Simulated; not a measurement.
## Band gap of PtS2/PtS2 (1T bilayer) from density functionals to GW

Wanted: a ladder of band gaps for PtS2/PtS2 (1T bilayer), from density functionals to G0W0.

Method: density functionals, hybrids and G0W0, plane waves, PAW.

This is a report of a sequence of runs, with most program output left out.

## Step 1: The starting structure

The cell holds 6 atoms: 2 Pt and 4 S. Cell: a = 3.548 Å, b = 3.548 Å, c = 38.400 Å, α = 90.0°, β = 90.0°, γ = 120.0°. Regions: layer 1 (PtS2), 3 atoms (1 Pt and 2 S); layer 2 (PtS2), 3 atoms (1 Pt and 2 S). Vacuum lies along c.

The structure was relaxed with PBE-D3(BJ). At the settings of the band run the largest force is still 0.10 eV/Å. The runs that relaxed it are not among those shown. Spin-orbit coupling is left out unless a step names it. The Coulomb interaction is cut off across the vacuum.

The logs state that the PAW files were generated under PBE.

## Step 2: PBE on the 6×6×1 mesh

Levels along a band path and on the mesh show where this functional puts the band edges.

This step: DFT, PBE, plane waves, PAW; PAW set soft_1.

input.yaml reads:

```yaml
crystal:
  lattice:
    - [3.5482051191, 0.0, 0.0]
    - [-1.7741025596, 3.072835771, 0.0]
    - [0.0, 0.0, 38.4]
  atoms:
    - { symbol: Pt, position: [0.0, 0.0, 0.4332705896] }
    - { symbol: S, position: [0.3333333333, 0.6666666667, 0.4651733962] }
    - { symbol: S, position: [0.6666666667, 0.3333333333, 0.4009256785] }
    - { symbol: Pt, position: [0.3333333333, 0.6666666667, 0.5667712409] }
    - { symbol: S, position: [0.0, 0.0, 0.5990743215] }
    - { symbol: S, position: [0.6666666667, 0.3333333333, 0.53471209] }
  periodic: [true, true, false]
kpoints:
  mp_grid: { grid: [6, 6, 1] }
  band_path:
    path:
      - [0, 0, 0]
      - [0.5, 0, 0]
      - [0.3333333333333, 0.3333333333333, 0]
      - [0, 0, 0]
    npoints: 10
hamiltonian:
  xc: pbe
  pseudopotentials: { kind: paw, paw: { folder: soft_1 } }
scf:
  occupations: { method: fermi_dirac, width: 0.02 }
  n_extra_bands: 6
output:
  eigenvalues: true
  forces: true
  stress: true
  write_density: true
  write_potential: true
  elf: true
  volumetric_format: npy
```

On the command line:

```console
> dft run input.yaml --threads 4 --pin off --max-ram 17510MiB --backend cpu --events-out ev --progress --plain --runs-dir out
```

It took 8.2 s on 4 threads of Arm Neoverse V2, shared host; peak memory 0.79 GiB; 32 s of CPU time.

This step gave:

```
filled bands                    : 30
gap                             : 1.036 eV
valence top at                  : k = (0.067, 0.067, 0.000)
conduction bottom at            : k = (0.250, 0.000, 0.000)
least direct gap                : 1.395 eV
cell height                     : 38.4 Å
thickness between outer atoms   : 7.609 Å
ionisation potential (top face) : 5.693 eV
electron affinity (top face)    : 4.657 eV
```

Over mesh and path the gap is 1.036 eV, from k = (0.067, 0.067, 0.000) to k = (0.250, 0.000, 0.000). The least direct gap found is 1.395 eV, at k = (0.200, 0.000, 0.000). On the 6×6×1 mesh alone the same run gives 1.320 eV, so that mesh misses an edge of PBE: 1.320 − 1.036 = +0.284 eV.

## Step 3: PBE+SOC on the 6×6×1 mesh

This run has two-component orbitals with spin-orbit coupling.

This step: DFT, PBE with spin-orbit coupling, plane waves, PAW; PAW set soft_1.

Changes to input.yaml since step 2:

```diff
@@ -17,13 +17,18 @@
     path:
-      - [0, 0, 0]
-      - [0.5, 0, 0]
-      - [0.3333333333333, 0.3333333333333, 0]
-      - [0, 0, 0]
-    npoints: 10
+      - [0.0, 0.0, 0.0]
+      - [0.5, 0.0, 0.0]
+      - [0.3333333333, 0.3333333333, 0.0]
+      - [0.0666666667, 0.0666666667, 0.0]
+      - [0.25, 0.0, 0.0]
+      - [0.2, 0.0, 0.0]
+    npoints: 1
 hamiltonian:
   xc: pbe
-  pseudopotentials: { kind: paw, paw: { folder: soft_1 } }
+  pseudopotentials: { kind: paw_fr, paw: { folder: soft_1 } }
 scf:
   occupations: { method: fermi_dirac, width: 0.02 }
-  n_extra_bands: 6
+  n_extra_bands: 12
+magnetization:
+  noncollinear: true
+  spin_orbit: true
 output:
@@ -32,5 +37 @@
   stress: true
-  write_density: true
-  write_potential: true
-  elf: true
-  volumetric_format: npy
```

Wall time 37 s (4 threads); peak memory 2.2 GiB.

Numbers from this step:

```
gap                             : 1.053 eV
valence top at                  : k = (0.067, 0.067, 0.000)
conduction bottom at            : k = (0.250, 0.000, 0.000)
least direct gap                : 1.381 eV
cell height                     : 38.4 Å
thickness between outer atoms   : 7.609 Å
ionisation potential (top face) : 5.678 eV
electron affinity (top face)    : 4.624 eV
```

Over mesh and listed points the gap is 1.053 eV, from k = (0.067, 0.067, 0.000) to k = (0.250, 0.000, 0.000). The least direct gap found is 1.381 eV, at k = (0.200, 0.000, 0.000). On the 6×6×1 mesh alone the same run gives 1.298 eV, so that mesh misses an edge of PBE+SOC: 1.298 − 1.053 = +0.245 eV. PBE+SOC against PBE: 1.053 − 1.036 = +0.017 eV, with the same mesh, set of files (read in its fully relativistic form for the spin-orbit run) and cutoff, and both edges at the same k points. The spin-orbit run sees mesh and listed points alone, so its gap is an upper bound: the coupling can move an edge off these points, the more so as this crystal has no centre of inversion, and the change over the zone, its sign included where it is small, is not known.

## Step 4: HSE06 on the 6×6×1 mesh

HSE06 mixes in a quarter of exact exchange at short range.

This step: DFT, HSE06, plane waves, PAW; PAW set soft_1.

Changes to input.yaml since step 3:

```diff
@@ -25,13 +25,8 @@
 hamiltonian:
-  xc: pbe
-  pseudopotentials: { kind: paw_fr, paw: { folder: soft_1 } }
+  xc: hse06
+  pseudopotentials: { kind: paw, paw: { folder: soft_1 } }
 scf:
-  occupations: { method: fermi_dirac, width: 0.02 }
-  n_extra_bands: 12
-magnetization:
-  noncollinear: true
-  spin_orbit: true
+  occupations: { method: fixed }
+  n_extra_bands: 6
 output:
   eigenvalues: true
-  forces: true
-  stress: true
```

The job ended after 2.5 min (4 threads; peak memory 6 GiB; 9.4 min of CPU time).

This step gave:

* gap: 1.741 eV
* valence top at: k = (0.067, 0.067, 0.000)
* conduction bottom at: k = (0.250, 0.000, 0.000)
* least direct gap: 2.141 eV
* ionisation potential (top face): 6.238 eV
* electron affinity (top face): 4.497 eV
* exact-exchange fraction: 0.25

Over mesh and listed points the gap is 1.741 eV, from k = (0.067, 0.067, 0.000) to k = (0.250, 0.000, 0.000). The least direct gap found is 2.141 eV, at k = (0.200, 0.000, 0.000). On the 6×6×1 mesh alone the same run gives 2.108 eV, so that mesh misses an edge of HSE06: 2.108 − 1.741 = +0.367 eV. HSE06 against PBE: 1.741 − 1.036 = +0.705 eV, with the same mesh, files and cutoff, and both edges at the same k points.

## Step 5: G0W0@PBE, 6×6×1 mesh, 617 empty bands, screening to 75 eV, PAW set soft_1 files

G0W0 replaces the xc potential by a self-energy built once from the orbitals of the start. Levels are corrected in the window of bands that the input names, at points of the mesh.

This step: G0W0 on PBE, plane waves, PAW; PAW set soft_1.

Changes to input.yaml since step 4:

```diff
@@ -15,13 +15,4 @@
   mp_grid: { grid: [6, 6, 1] }
-  band_path:
-    path:
-      - [0.0, 0.0, 0.0]
-      - [0.5, 0.0, 0.0]
-      - [0.3333333333, 0.3333333333, 0.0]
-      - [0.0666666667, 0.0666666667, 0.0]
-      - [0.25, 0.0, 0.0]
-      - [0.2, 0.0, 0.0]
-    npoints: 1
 hamiltonian:
-  xc: hse06
+  xc: pbe
   pseudopotentials: { kind: paw, paw: { folder: soft_1 } }
@@ -29,4 +20,8 @@
   occupations: { method: fixed }
-  n_extra_bands: 6
-output:
-  eigenvalues: true
+  convergence: { dr2_threshold: 1.0e-10 }
+gw:
+  n_empty_bands: 617
+  ecut_chi: 75.0
+  qp_bands: [v2, c2]
+  qp_kpoints: band_edges
+  screening: { model: contour_deformation }
```

The job ended after 10 min (4 threads; peak memory 7.4 GiB).

This step gave:

```
bands summed                                    : 647
plane waves in the screening matrix             : 673
G0W0 gap over the corrected points              : 2.052 eV
k of the valence top                            : 0, 0.1667, 0
k of the conduction bottom                      : 0.1667, 0.1667, 0
starting gap on the mesh                        : 1.320 eV
Z at the valence top                            : 0.7210
Z at the conduction bottom                      : 0.7281
least direct G0W0 gap over the corrected points : 2.167 eV
```

Over 6 of 7 irreducible mesh points the G0W0 gap is 2.052 eV, from k = (0.000, 0.167, 0.000) to k = (0.167, 0.167, 0.000). The PBE gap of this run on the mesh is 1.320 eV. Other states bound it: the two that bound the G0W0 gap lie 1.347 eV apart in PBE, so state for state the correction is 2.052 − 1.347 = +0.705 eV, while gap against gap it is 2.052 − 1.320 = +0.732 eV.

## Step 6: Gap and time by level

Each gap is the least one over the points named; times are wall times on shared hosts, not benchmarks. A G0W0 time includes the run's own self-consistent start. Runs with listed points see these and the mesh alone, so an edge that moves elsewhere is missed. Rows marked * are further runs, not shown as steps, whose inputs differ from the G0W0 step on the same start in the columns given; solver thresholds can differ too.

```csv
level,mesh,"files, cutoff","bands summed, screening",points,gap (eV),valence top,conduction bottom,least direct gap (eV),time
PBE,6×6×1,"soft_1 PAW, 420 eV",-,mesh and path,1.036,"(0.067, 0.067, 0.000)","(0.250, 0.000, 0.000)",1.395,8.2 s
PBE+SOC,6×6×1,"soft_1 PAW, 420 eV",-,mesh and listed points,1.053,"(0.067, 0.067, 0.000)","(0.250, 0.000, 0.000)",1.381,37 s
HSE06,6×6×1,"soft_1 PAW, 420 eV",-,mesh and listed points,1.741,"(0.067, 0.067, 0.000)","(0.250, 0.000, 0.000)",2.141,2.5 min
G0W0@PBE*,6×6×1,"soft_1 PAW, 420 eV","279, 41 eV",6 of 7 irreducible mesh points,1.990,"(0.000, 0.167, 0.000)","(0.167, 0.167, 0.000)",2.108,2.2 min
G0W0@PBE,6×6×1,"soft_1 PAW, 420 eV","647, 75 eV",6 of 7 irreducible mesh points,2.052,"(0.000, 0.167, 0.000)","(0.167, 0.167, 0.000)",2.167,10 min
```

## Step 7: Results

* PBE, over mesh and path: 1.036 eV
* PBE+SOC, over mesh and listed points: 1.053 eV
* HSE06, over mesh and listed points: 1.741 eV
* G0W0@PBE (647 bands, 6×6×1), over 6 of 7 irreducible mesh points: 2.052 eV
* known limits: finite bands, screening cutoff and k mesh; no spin-orbit coupling in G0W0; no spin polarisation

In words: The rows run from 1.036 eV (PBE) to 2.052 eV (G0W0@PBE (647 bands, 6×6×1)). They differ in bands and screening cutoff of G0W0 and the points over which the gap was sought as well as in level, so only pairs that share these are like for like. PBE+SOC against PBE: 1.053 − 1.036 = +0.017 eV, with the same mesh, set of files (read in its fully relativistic form for the spin-orbit run) and cutoff, and both edges at the same k points. The spin-orbit run sees mesh and listed points alone, so its gap is an upper bound: the coupling can move an edge off these points, the more so as this crystal has no centre of inversion, and the change over the zone, its sign included where it is small, is not known. HSE06 against PBE: 1.741 − 1.036 = +0.705 eV, with the same mesh, files and cutoff, and both edges at the same k points. G0W0@PBE (647 bands, 6×6×1) moves the gap of its own start on the mesh by 2.052 − 1.320 = +0.732 eV, with other states at the edges (they lie 1.347 eV apart at the start). Over mesh and path, PBE puts the valence top at k = (0.067, 0.067, 0.000) and conduction bottom at k = (0.250, 0.000, 0.000), where no G0W0 correction was computed. The G0W0 gap over the whole zone is therefore not known from this run; at its settings it can only be equal to or under the 2.052 eV found, and no correction is carried over from another point. For the start itself the gap is 1.036 eV over mesh and path and 1.320 eV on the mesh of the G0W0 run. What spin-orbit coupling does to the G0W0 levels was not computed, so no sum with the G0W0 gap is formed. For G0W0@PBE: from 279 bands and 41 eV to 647 bands and 75 eV the gap moves by 2.052 − 1.990 = +0.062 eV; bands and screening cutoff rise together, so their parts are not told apart. Two runs can't test a law of convergence, so the limit is not known. The G0W0 runs are scalar-relativistic. The runs have no spin polarisation, and the cell holds Pt; whether a magnetic state lies lower is not shown here. Where d states form a band edge, one-shot GW is known to depend on its start; the orbital character of the edges was not analysed here. No pair of G0W0 runs that differ in the mesh alone is shown (6×6×1 is a supercell whose nearest images lie 21 Å apart), so the error from the mesh is not known here. G0W0 is shown with one set of atomic data (soft_1 PAW), so the error from the files is not known here.

[Paths, hosts, dates, memory and timing lines, banners, echoed tables and standing remarks are left out of the program output.]

[Logs are printed without paths, hosts, clocks, repeated set-up lines and the standing remarks that a program may print on its own settings, such as how far it seeks lower states.]

[Runs of the session that timed out or met a known fault of the program may be left out.]

[Cells called generated may have been cut or substituted from an entry of the Crystallography Open Database or the Materials Project.]

[Hosts, paths, dates, database ids (printed as entryN), source tags and the programs' standing remarks are cut or masked in the printed files.]
